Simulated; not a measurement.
# Br on Nb(110), hollow start, 2x2 cell: photoemission fingerprints

What would XPS and UPS show for Br on Nb(110), hollow start, 2x2 cell?

Program: an electronic-structure code. Level of theory: DFT, PBE, plane-wave PAW, default files, scalar-relativistic. Results are calculated unless marked as measured.

### 1. The structure

The cell holds 4 atoms: 4 Nb. Cell: a = 3.310 Å, b = 2.867 Å, c = 22.022 Å, α = 90.0°, β = 90.0°, γ = 54.7°. It derives from Nb. Vacuum lies along c.

### 2. The clean face

The clean face is the reference for what the added atoms change.

Input file input.yaml:

```yaml
crystal:
  lattice:
    - [3.31, 0.0, 0.0]
    - [1.655, 2.3405234457, 0.0]
    - [0.0, 0.0, 22.0215703372]
  atoms:
    - { symbol: Nb, position: [0.0, 0.0, 0.659424833] }
    - { symbol: Nb, position: [0.5, 0.0, 0.553141611] }
    - { symbol: Nb, position: [0.0, 0.0, 0.446858389] }
    - { symbol: Nb, position: [0.5, 0.0, 0.340575167] }
kpoints:
  mp_grid: { grid: [16, 16, 1] }
scf:
  occupations: { method: fermi_dirac, width: 0.05 }
  n_extra_bands: 12
hamiltonian:
  xc: pbe
  pseudopotentials: { kind: paw }
output:
  forces: true
  write_potential: true
  volumetric_format: []
  dos:
    projected: true
    de: 0.05
    e_range: [-30, 12]
    method: { smearing: { sigma: 0.1, scheme: gaussian } }
efield:
  axis: 3
  dipole_correction: true
relax:
  f_tol: 0.03
  max_steps: 50
  constraints: [{ sites: [2, 3] }]
```

The run is started by

```bash
$ dft run input.yaml --threads 8 --pin off --max-ram 20480MiB --backend cpu --events-out ev --progress --plain --runs-dir out
```

Numbers of over 12 decimals in the logs are rounded to 6 here.

Output:

```text
scf.n_extra_bands = 12 over 26 filled bands (N_el = 52.0): the run solves 38 bands
Engine: dft, aarch64-unknown-linux-gnu
Pseudopotentials: kind: paw
Pseudopotential: Nb, paw, valence charge 13, recommended cutoff 420 eV (normal), Nb.paw
Functional definition: PBE
  parameter kappa = 0.804
  parameter beta = 0.066725
  exchange = pbe_x(kappa = kappa, mu = beta*pi^2/3)
  correlation = pbe_c(beta = beta)
Crystal: 4 atoms, lattice volume = 170.604 Å³
Basis set: ecut = 420 eV, 3347 PW (Γ), exchange–correlation on 48×40×300 points (8 copies of the dense FFT grid, shifted against one another)
Bands: 38, of which v1, the nominal top of the filled ones, is band 26 counted from 1 (25 counted from 0)
Symmetry: 4 space group operations
k-points: 73 of 256
Non-local potential: Nb, projectors of the file, l = 0: 3, l = 1: 2, l = 2: 2, l = 3: 1
PAW form: soft (Blöchl's): semilocal exchange-correlation on the pseudo side does not see the compensation charge
PAW one-centre angular grid: Nb, 590 points (default); XC on 64 Gauss nodes
Initial density: superposition of atomic densities (neutral atoms: chi_scale 0, normalization atom), corrected by the library's trained network
Initial wavefunctions: pseudopotential atomic-orbital guess
Functional: x = pbe(κ = 0.804, μ = 0.219515), c = pbe(β = 0.066725)
SCF iter   1: F=—  HF=-18207.215434 eV  |F-HF|=—  |Δ(HF+E_count)|=         —  Δρ=1.05e-2  dr2=3.48e0  ethr=1.77e-3  p=0.000 e·Å  D=1.42e-13 V/Å  ΔV_dip=-0.00 eV  dr2_dipole=2.90e-6  V_vac-E_F(+/−)=4.88/4.88 eV  ⟨swp⟩=7.4  Hψ=11995  notcnv=0  defer=36
efield: sawtooth ramp at fractional position 0.9500 (placed from the atoms, in the widest stretch of the axis that holds none; the zero of the levels goes with the place), width 0.1000; the density the first Hamiltonian is built on has a dipole p = 0.000 e·Å; the dipole correction subtracts the counter field D = 1.42e-13 V/Å, which shifts the + side's vacuum level by -0.00 eV against the − side's; the planar-averaged density in the ramp window peaks in size at 2.9e-5 e/Å³
preconditioner: auto → LDOS  [metal: Δε(μ)=0.003 eV  Ē_g=4.469 eV  σ=0.050 eV  W_gap=0.01  n_scr=14 (ndim 8)  ℏωp=12.7 eV  f_vac=0.492  D(μ)=4.91/eV (n_scr^D=16)  β→1.0]
SCF iter   2: F=—  HF=-18207.107963 eV  |F-HF|=—  |Δ(HF+E_count)|=   1.07e-1  Δρ=3.13e-3  dr2=1.68e-1  ethr=1.77e-3  p=-0.000 e·Å  D=-4.61e-7 V/Å  ΔV_dip=0.00 eV  dr2_dipole=1.10e-6  V_vac-E_F(+/−)=4.48/4.48 eV  ⟨swp⟩=1.9  Hψ=3644  notcnv=0  defer=169
SCF iter   3: F=—  HF=-18207.104220 eV  |F-HF|=—  |Δ(HF+E_count)|=   3.74e-3  Δρ=7.89e-4  dr2=1.03e-2  ethr=3.22e-4  p=-0.000 e·Å  D=-2.34e-6 V/Å  ΔV_dip=0.00 eV  dr2_dipole=1.99e-7  V_vac-E_F(+/−)=4.55/4.55 eV  ⟨swp⟩=2.0  Hψ=3087  notcnv=0  defer=239
SCF iter   4: F=—  HF=-18207.103559 eV  |F-HF|=—  |Δ(HF+E_count)|=   6.61e-4  Δρ=1.85e-4  dr2=1.20e-4  ethr=1.97e-5  p=0.000 e·Å  D=6.84e-7 V/Å  ΔV_dip=-0.00 eV  dr2_dipole=2.99e-9  V_vac-E_F(+/−)=4.53/4.53 eV  ⟨swp⟩=2.0  Hψ=3257  notcnv=0  defer=240
iter 5 did not close the SCF: its close was put off for the readings that it lacked (scf_convergence_deferred on its scf_iter line)
SCF iter   5: F=-18207.103558 eV  HF=-18207.103557 eV  |F-HF|=1.06e-6  |Δ(HF+E_count)|=   2.18e-6  Δρ=3.83e-5  dr2=4.32e-6  ethr=2.30e-7  p=0.000 e·Å  D=3.85e-7 V/Å  ΔV_dip=-0.00 eV  dr2_dipole=1.67e-10  V_vac-E_F(+/−)=4.53/4.53 eV  ⟨swp⟩=2.0  Hψ=3462  notcnv=0  defer=238
SCF iter   6: F=-18207.103560 eV  HF=-18207.103561 eV  |F-HF|=5.83e-7  |Δ(HF+E_count)|=   3.66e-6  Δρ=1.23e-5  dr2=1.02e-6  ethr=8.30e-9  p=0.000 e·Å  D=2.96e-7 V/Å  ΔV_dip=-0.00 eV  dr2_dipole=1.65e-12  V_vac-E_F(+/−)=4.53/4.53 eV  ⟨swp⟩=13.7  Hψ=23623  notcnv=0
SCF 1 converged in 6 iterations: F = -18207.103560 eV  dr2 = 1.02e-6
  greatest PAW one-centre occupation: 0.998 electrons in one spin orbital (limit 2), on the Nb atom at site 1 (counted from 0), in its partial waves of l = 0
relax step   1: F+E_penalty+E_count = -18207.10356019 eV  Δ(F+E_penalty+E_count) = +0.000e0 eV  max|allowed force component| = 4.081e-1 eV/Å  Δτ_max = 0.0000 Å  (6 SCF iters, dr2 threshold 2.25e-5 eV, accepted)
Initial density: handed on by an earlier stage of this run
Initial wavefunctions: those handed on with the density
iter 1 solved again at ethr=1.91e-3 eV; its pass at ethr=3.10e-3 eV (dr2=9.96e-1 eV) is discarded
SCF iter   1: F=—  HF=-18207.172202 eV  |F-HF|=—  |Δ(HF+E_count)|=         —  Δρ=1.13e-2  dr2=9.46e-1  ethr=1.91e-3  p=0.000 e·Å  D=2.65e-7 V/Å  ΔV_dip=-0.00 eV  dr2_dipole=9.20e-3  V_vac-E_F(+/−)=4.57/4.57 eV  ⟨swp⟩=1.0  Hψ=10262  notcnv=0  defer=191
efield: sawtooth ramp at fractional position 0.9500 (handed on by an earlier solve), width 0.1000; the density the first Hamiltonian is built on has a dipole p = 0.000 e·Å; the dipole correction subtracts the counter field D = 2.65e-7 V/Å, which shifts the + side's vacuum level by -0.00 eV against the − side's; the planar-averaged density in the ramp window peaks in size at 8.9e-6 e/Å³
preconditioner: auto → LDOS  [metal: Δε(μ)=0.016 eV  Ē_g=4.562 eV  σ=0.050 eV  W_gap=0.08  n_scr=14 (ndim 8)  ℏωp=12.7 eV  f_vac=0.498  D(μ)=4.79/eV (n_scr^D=14)  β→1.0]
SCF iter   2: F=—  HF=-18207.121776 eV  |F-HF|=—  |Δ(HF+E_count)|=   5.04e-2  Δρ=5.05e-3  dr2=1.87e-1  ethr=1.82e-3  p=0.012 e·Å  D=1.24e-2 V/Å  ΔV_dip=-0.27 eV  dr2_dipole=1.62e-3  V_vac-E_F(+/−)=4.26/4.53 eV  ⟨swp⟩=2.2  Hψ=3834  notcnv=0  defer=194
SCF iter   3: F=—  HF=-18207.107786 eV  |F-HF|=—  |Δ(HF+E_count)|=   1.40e-2  Δρ=1.83e-3  dr2=2.53e-2  ethr=3.59e-4  p=0.005 e·Å  D=4.81e-3 V/Å  ΔV_dip=-0.11 eV  dr2_dipole=1.66e-3  V_vac-E_F(+/−)=4.44/4.55 eV  ⟨swp⟩=2.8  Hψ=4238  notcnv=0  defer=235
SCF iter   4: F=—  HF=-18207.104443 eV  |F-HF|=—  |Δ(HF+E_count)|=   3.34e-3  Δρ=3.85e-4  dr2=5.27e-4  ethr=4.86e-5  p=0.005 e·Å  D=5.75e-3 V/Å  ΔV_dip=-0.13 eV  dr2_dipole=1.27e-5  V_vac-E_F(+/−)=4.42/4.54 eV  ⟨swp⟩=2.4  Hψ=4315  notcnv=0  defer=248
SCF iter   5: F=—  HF=-18207.104356 eV  |F-HF|=—  |Δ(HF+E_count)|=   8.69e-5  Δρ=1.10e-4  dr2=3.97e-5  ethr=1.01e-6  p=0.005 e·Å  D=5.71e-3 V/Å  ΔV_dip=-0.13 eV  dr2_dipole=2.86e-6  V_vac-E_F(+/−)=4.42/4.54 eV  ⟨swp⟩=2.5  Hψ=3863  notcnv=0  defer=249
SCF iter   6: F=-18207.104366 eV  HF=-18207.104372 eV  |F-HF|=5.31e-6  |Δ(HF+E_count)|=   1.54e-5  Δρ=3.19e-5  dr2=6.20e-6  ethr=2.00e-8  p=0.005 e·Å  D=5.53e-3 V/Å  ΔV_dip=-0.12 eV  dr2_dipole=2.10e-6  V_vac-E_F(+/−)=4.42/4.54 eV  ⟨swp⟩=17.6  Hψ=24612  notcnv=0
SCF 2 converged in 6 iterations: F = -18207.104366 eV  dr2 = 6.20e-6
  Residual-converged pass: ⟨swp⟩=1.0  Hψ=3066  notcnv=0  max |occ|·‖R‖ = 7.0e-9 eV (tolerance 1.0e-8 eV)  dr2=6.20e-6  dr2_onsite=3.37e-8  max |Δocc| = 2.6e-10
relax step   2: F+E_penalty+E_count = -18207.10436626 eV  Δ(F+E_penalty+E_count) = -8.061e-4 eV  max|allowed force component| = 5.159e-1 eV/Å  Δτ_max = 0.1926 Å  (6 SCF iters, dr2 threshold 1.04e-5 eV, accepted)
iter 1 solved again at ethr=4.84e-4 eV; its pass at ethr=3.10e-3 eV (dr2=2.52e-1 eV) is discarded
SCF iter   1: F=—  HF=-18207.143814 eV  |F-HF|=—  |Δ(HF+E_count)|=         —  Δρ=5.45e-3  dr2=2.55e-1  ethr=4.84e-4  p=0.005 e·Å  D=5.53e-3 V/Å  ΔV_dip=-0.12 eV  dr2_dipole=3.56e-3  V_vac-E_F(+/−)=4.40/4.52 eV  ⟨swp⟩=1.5  Hψ=9172  notcnv=0  defer=232
efield: sawtooth ramp at fractional position 0.9500 (handed on by an earlier solve), width 0.1000; the density the first Hamiltonian is built on has a dipole p = 0.005 e·Å; the dipole correction subtracts the counter field D = 5.53e-3 V/Å, which shifts the + side's vacuum level by -0.12 eV against the − side's; the planar-averaged density in the ramp window peaks in size at 6.3e-6 e/Å³
preconditioner: auto → LDOS  [metal: Δε(μ)=0.012 eV  Ē_g=4.486 eV  σ=0.050 eV  W_gap=0.06  n_scr=14 (ndim 8)  ℏωp=12.7 eV  f_vac=0.494  D(μ)=5.45/eV (n_scr^D=36)  β→1.0]
SCF iter   2: F=—  HF=-18207.130361 eV  |F-HF|=—  |Δ(HF+E_count)|=   1.35e-2  Δρ=1.94e-3  dr2=1.78e-2  ethr=4.84e-4  p=-0.000 e·Å  D=-1.48e-4 V/Å  ΔV_dip=0.00 eV  dr2_dipole=6.94e-6  V_vac-E_F(+/−)=4.55/4.55 eV  ⟨swp⟩=2.2  Hψ=3440  notcnv=0  defer=232
SCF iter   3: F=—  HF=-18207.129132 eV  |F-HF|=—  |Δ(HF+E_count)|=   1.23e-3  Δρ=9.44e-4  dr2=7.11e-3  ethr=3.42e-5  p=0.003 e·Å  D=3.26e-3 V/Å  ΔV_dip=-0.07 eV  dr2_dipole=8.46e-4  V_vac-E_F(+/−)=4.46/4.54 eV  ⟨swp⟩=3.3  Hψ=5442  notcnv=0  defer=234
SCF iter   4: F=—  HF=-18207.128123 eV  |F-HF|=—  |Δ(HF+E_count)|=   1.01e-3  Δρ=2.94e-4  dr2=6.74e-4  ethr=1.37e-5  p=0.003 e·Å  D=2.72e-3 V/Å  ΔV_dip=-0.06 eV  dr2_dipole=9.12e-5  V_vac-E_F(+/−)=4.48/4.54 eV  ⟨swp⟩=1.9  Hψ=3340  notcnv=0  defer=235
SCF iter   5: F=—  HF=-18207.128085 eV  |F-HF|=—  |Δ(HF+E_count)|=   3.77e-5  Δρ=5.31e-5  dr2=2.83e-5  ethr=1.30e-6  p=0.002 e·Å  D=2.55e-3 V/Å  ΔV_dip=-0.06 eV  dr2_dipole=5.80e-6  V_vac-E_F(+/−)=4.48/4.54 eV  ⟨swp⟩=2.1  Hψ=3300  notcnv=0  defer=235
SCF iter   6: F=-18207.128085 eV  HF=-18207.128086 eV  |F-HF|=8.02e-7  |Δ(HF+E_count)|=   5.49e-7  Δρ=1.38e-5  dr2=1.02e-6  ethr=3.20e-8  p=0.002 e·Å  D=2.60e-3 V/Å  ΔV_dip=-0.06 eV  dr2_dipole=3.11e-7  V_vac-E_F(+/−)=4.48/4.54 eV  ⟨swp⟩=16.8  Hψ=23319  notcnv=0
SCF 3 converged in 6 iterations: F = -18207.128085 eV  dr2 = 1.02e-6
relax step   3: F+E_penalty+E_count = -18207.12808502 eV  Δ(F+E_penalty+E_count) = -2.372e-2 eV  max|allowed force component| = 1.889e-2 eV/Å  Δτ_max = 0.0912 Å  (6 SCF iters, dr2 threshold 1.66e-5 eV, accepted)
iter 1 solved again at ethr=1.95e-9 eV; its pass at ethr=3.10e-3 eV (dr2=1.01e-6 eV) is discarded
SCF iter   1: F=—  HF=-18207.128060 eV  |F-HF|=—  |Δ(HF+E_count)|=         —  Δρ=1.38e-5  dr2=1.01e-6  ethr=1.95e-9  p=0.002 e·Å  D=2.60e-3 V/Å  ΔV_dip=-0.06 eV  dr2_dipole=3.09e-7  V_vac-E_F(+/−)=4.48/4.54 eV  ⟨swp⟩=1.0  Hψ=7300  notcnv=0
efield: sawtooth ramp at fractional position 0.9500 (handed on by an earlier solve), width 0.1000; the density the first Hamiltonian is built on has a dipole p = 0.002 e·Å; the dipole correction subtracts the counter field D = 2.60e-3 V/Å, which shifts the + side's vacuum level by -0.06 eV against the − side's; the planar-averaged density in the ramp window peaks in size at 6.4e-6 e/Å³
preconditioner: auto → LDOS  [metal: Δε(μ)=0.029 eV  Ē_g=4.486 eV  σ=0.050 eV  W_gap=0.14  n_scr=14 (ndim 8)  ℏωp=12.7 eV  f_vac=0.494  D(μ)=5.21/eV (n_scr^D=28)  β→1.0]
SCF iter   2: F=—  HF=-18207.128086 eV  |F-HF|=—  |Δ(HF+E_count)|=   2.62e-5  Δρ=9.91e-6  dr2=6.47e-7  ethr=1.95e-9  p=0.002 e·Å  D=2.60e-3 V/Å  ΔV_dip=-0.06 eV  dr2_dipole=8.65e-8  V_vac-E_F(+/−)=4.48/4.54 eV  ⟨swp⟩=2.3  Hψ=4094  notcnv=0
SCF iter   3: F=-18207.128086 eV  HF=-18207.128086 eV  |F-HF|=5.06e-8  |Δ(HF+E_count)|=   3.89e-8  Δρ=2.74e-6  dr2=5.69e-8  ethr=1.92e-10  p=0.002 e·Å  D=2.62e-3 V/Å  ΔV_dip=-0.06 eV  dr2_dipole=2.22e-8  V_vac-E_F(+/−)=4.48/4.54 eV  ⟨swp⟩=9.7  Hψ=19853  notcnv=0
SCF 4 converged in 3 iterations: F = -18207.128086 eV  dr2 = 5.69e-8
relax step   4: F+E_penalty+E_count = -18207.12808600 eV  Δ(F+E_penalty+E_count) = -9.782e-7 eV  max|allowed force component| = 1.875e-2 eV/Å  Δτ_max = 0.0000 Å  (3 SCF iters, accepted)
NSCF: frozen V_eff on 73 k-points
the band table was solved once a step of the walk had ended and its energy, with any forces and stress, was formed, with the checks that follow a solve (14229 applications of the Hamiltonian). They found nothing against the state; the energy, forces and stress were not computed again (output.eigenvalues in the input reference)
WARN: The output density's exchange-correlation potential varies sharply where the density is thin. Do not read a vacuum level from v_tot or v_xc, or from such a field of the output density. On a cell that repeats whose density bears no net charge and no dipole along the vacuum's axis use v_es (v_loc + v_h of the components); under efield.dipole_correction with no amplitude use v_es + v_field, which holds any externa [...]
SCF converged after 3 iterations
Free energy (F): -18207.128086 eV
Harris-Foulkes:  -18207.128086 eV  (|F-HF|=5.06e-8)
Internal energy: -18207.084410 eV  (E = F + TS)
E sigma→0 (E₀):  -18207.106248 eV
Entropy (-TS):   -0.043676 eV (-10.919 meV/atom)
Fermi energy:    5.103069 eV
Dipole field:    D = 0.002408 V/Å  (p = 0.002270 e·Å, saw-weighted, corrected)
Work function:   Φ+ = 4.4815 eV   Φ− = 4.5345 eV
Levels:          The Fermi level and band energies are counted from a zero that moves with the ramp; work functions are not
--- Per-component energies (eV) ---
  E_band       = -934.143978
  E_kinetic    = 1574.491829
  E_local      = -42885.475369  (includes V_loc(G=0)·N_el)
  E_nonlocal   = 481.648018
  E_hartree    = 20586.978629
  E_xc         = -699.150896
  E_vxc        = -847.723706  (∫ρ·V_xc dr)
  E_paw        = -12293.976255  (= ΣΔE_a)
  E_vpaw       = -431.038016  (= ΣTr[D̂ρ^β])
  E_aug_tail   = 0.000026  (compensation charges beyond the density's cutoff)
  E_efield     = 0.000003  (sawtooth field / dipole correction)
  E_vefield    = 0.002798  (∫n·V_field dr)
  E_ewald      = 15028.399606
  E_smearing   = -0.043676  (= −TS)
  E_closure    = 0.000000  (closes the sum)
  Σ components = -18207.128086   (vs F -18207.128086, Δ=0.00e0)
--- Forces (eV/Å), atoms counted from 1 ---
  atom   1  Nb     0.00000000     0.00000000     0.01341343
  atom   2  Nb     0.00000000    -0.00000000    -0.01874588
  atom   3  Nb     0.00000000    -0.00000000    -0.44294197
  atom   4  Nb     0.00000000     0.00000000     0.44835748
  max |Σ_I F_I| component: 8.30e-5 eV/Å
--- Band table (eV; the first three rows and the last of 73) ---
  k-point 0: bands = [... 22 lower, 4.5642, 4.6255, 4.7963, 5.1996, 5.3026, 5.6885, 5.7676, 6.8096, ... 8 higher]
  k-point 1: bands = [... 22 lower, 4.6241, 4.7066, 4.8528, 5.2880, 5.3458, 5.5984, 5.6077, 6.3471, ... 8 higher]
  k-point 2: bands = [... 22 lower, 4.5666, 4.9256, 5.0520, 5.1626, 5.2192, 5.4645, 5.5752, 5.7569, ... 8 higher]
  k-point 72: bands = [... 22 lower, 3.9948, 4.4507, 4.5160, 4.5972, 5.1601, 5.1754, 5.3398, 6.8803, ... 8 higher]
--- Relaxed structure (4 steps of the walk, 4 accepted, 0 SCFs on fresh bases) ---
  F+E_penalty+E_count = -18207.12808600 eV   max|allowed force component| = 1.875e-2 eV/Å
  atoms:
    - { symbol: Nb, position: [1.2027483061053307e-18, -2.4054966122106615e-18, 0.654819] }
    - { symbol: Nb, position: [0.5, 2.8929792253028433e-19, 0.553696] }
    - { symbol: Nb, position: [0.0, 0.0, 0.446858389] }
    - { symbol: Nb, position: [0.5, 0.0, 0.340575167] }
```

It took 17 s on 8 threads of Arm Neoverse V1, shared host; peak memory 0.85 GiB.

The steps of the relaxation:

```tsv
step	energy less that of the first step (eV)	largest force component (eV/Å)
1	0.0000	0.4081
2	-0.0008	0.5159
3	-0.0245	0.0189
4	-0.0245	0.0187
```

The run keeps the 4 symmetry operations that it works with, so distortions that break them were not tested.

The atoms that moved most (Å):

```tsv
atom	dx	dy	dz	length
Nb1	0.000	0.000	-0.101	0.101
Nb2	0.000	0.000	0.012	0.012
```

The relaxed structure:

```xyz
4
Lattice="3.3100 0.0000 0.0000 1.6550 2.3405 0.0000 0.0000 0.0000 22.0216" Properties=species:S:1:pos:R:3
Nb    0.0000    0.0000   14.4201
Nb    1.6550    0.0000   12.1932
Nb    0.0000    0.0000    9.8405
Nb    1.6550    0.0000    7.5000
```

Numbers from this step:

```
free energy                                    : -18207.1281 eV
energy at zero smearing                        : -18207.1062 eV
smearing term TS                               : 0.04368 eV
Fermi energy                                   : 5.103 eV
symmetry operations                            : 4
zero of energy                                 : Fermi level
share of occupied states in no projected shell : 0.0074 of the occupied states in the window
DOS at the Fermi level                         : 5.204 states/eV/cell
work function, upper face                      : 4.479 eV
work function, lower face                      : 4.537 eV
```

The planar mean, electrostatic potential oscillates, so the rows of the table below give means over windows of 1 Å about each position, cut where the curve ends. Its maxima inside the range that stand out by 2 % of the span (Å: eV): 8.7: -0.996, 11.0: -0.981, 13.4: -2.06. Its minima: 7.5: -21.7, 9.8: -21.5, 12.2: -21.5, 14.4: -21.7.

From the Fermi level. Table of planar mean, electrostatic potential by z; means over each step:

```tsv
z (Å)	planar mean, electrostatic potential (eV)
0	4.51
1	4.53
2	4.54
3	4.53
4	4.51
5	4.26
6	2.00
7	-12.7
8	-12.5
9	-6.14
10	-17.5
11	-3.47
12	-17.2
13	-7.12
14	-14.1
15	-11.1
16	2.36
17	4.25
18	4.46
19	4.48
20	4.48
21	4.48
```

Recipe: projected DOS times atomic cross section and asymmetry factor (unpolarised light, 54.7° from the beam), occupied states only, Fermi edge at 300 K, a Lorentzian width of 0.05 eV growing by 0 eV per eV of binding energy, and a resolution of 0.2 eV. Each atom is damped by exp[−depth/(λ cos θ)], θ = 75° from the normal, λ from the universal curve. Curves are cut 10 eV under the photon energy, above any shell that the free atom's threshold puts out of reach, or at the lower edge of the window: 11.2 eV at 21.2 eV, 30 eV at 60 eV, 30 eV at 1486.7 eV and 30 eV at 8047.8 eV. Matrix elements of the solid and inelastic losses aren't modelled, nor non-dipole terms, which matter above 3 keV.

How the area divides among the shells (%):

```tsv
shell	21.2 eV	60 eV	1486.7 eV	8047.8 eV
Nb 5s	0.1	2.2	2.6	9.5
Nb 4p	0.0	20.0	46.8	75.4
Nb 4d	99.9	77.7	50.4	14.9
```

The window's lower edge cuts through Nb 4p, so the shares at energies that reach it are artefacts of the cut.

Cross sections used, in Mb an electron:

```tsv
shell	21.2 eV	60 eV	1486.7 eV	8047.8 eV
Nb 5s	0.024	0.022	2.0e-4	7.0e-6
Nb 4p	-	0.25	0.0026	4.0e-5
Nb 4d	5.1	0.14	6.5e-4	1.8e-6
```

At the Fermi level the DOS is 5.20 states/eV a cell, and on the broadened curves Nb 4d holds 85 % of the total there.

(Part 1 of 4 ends here.)

[Logs are printed without paths, hosts, clocks, repeated set-up lines and the standing remarks that a program may print on its own settings, such as how far it seeks lower states.]

[Hosts, paths, dates, database ids (printed as entryN), source tags and the programs' standing remarks are cut or masked in the printed files.]

[Maps of the electrostatic potential energy from the program leave out the sawtooth potential of an applied field or a dipole correction, so their vacuum need not be flat; work functions include it.]
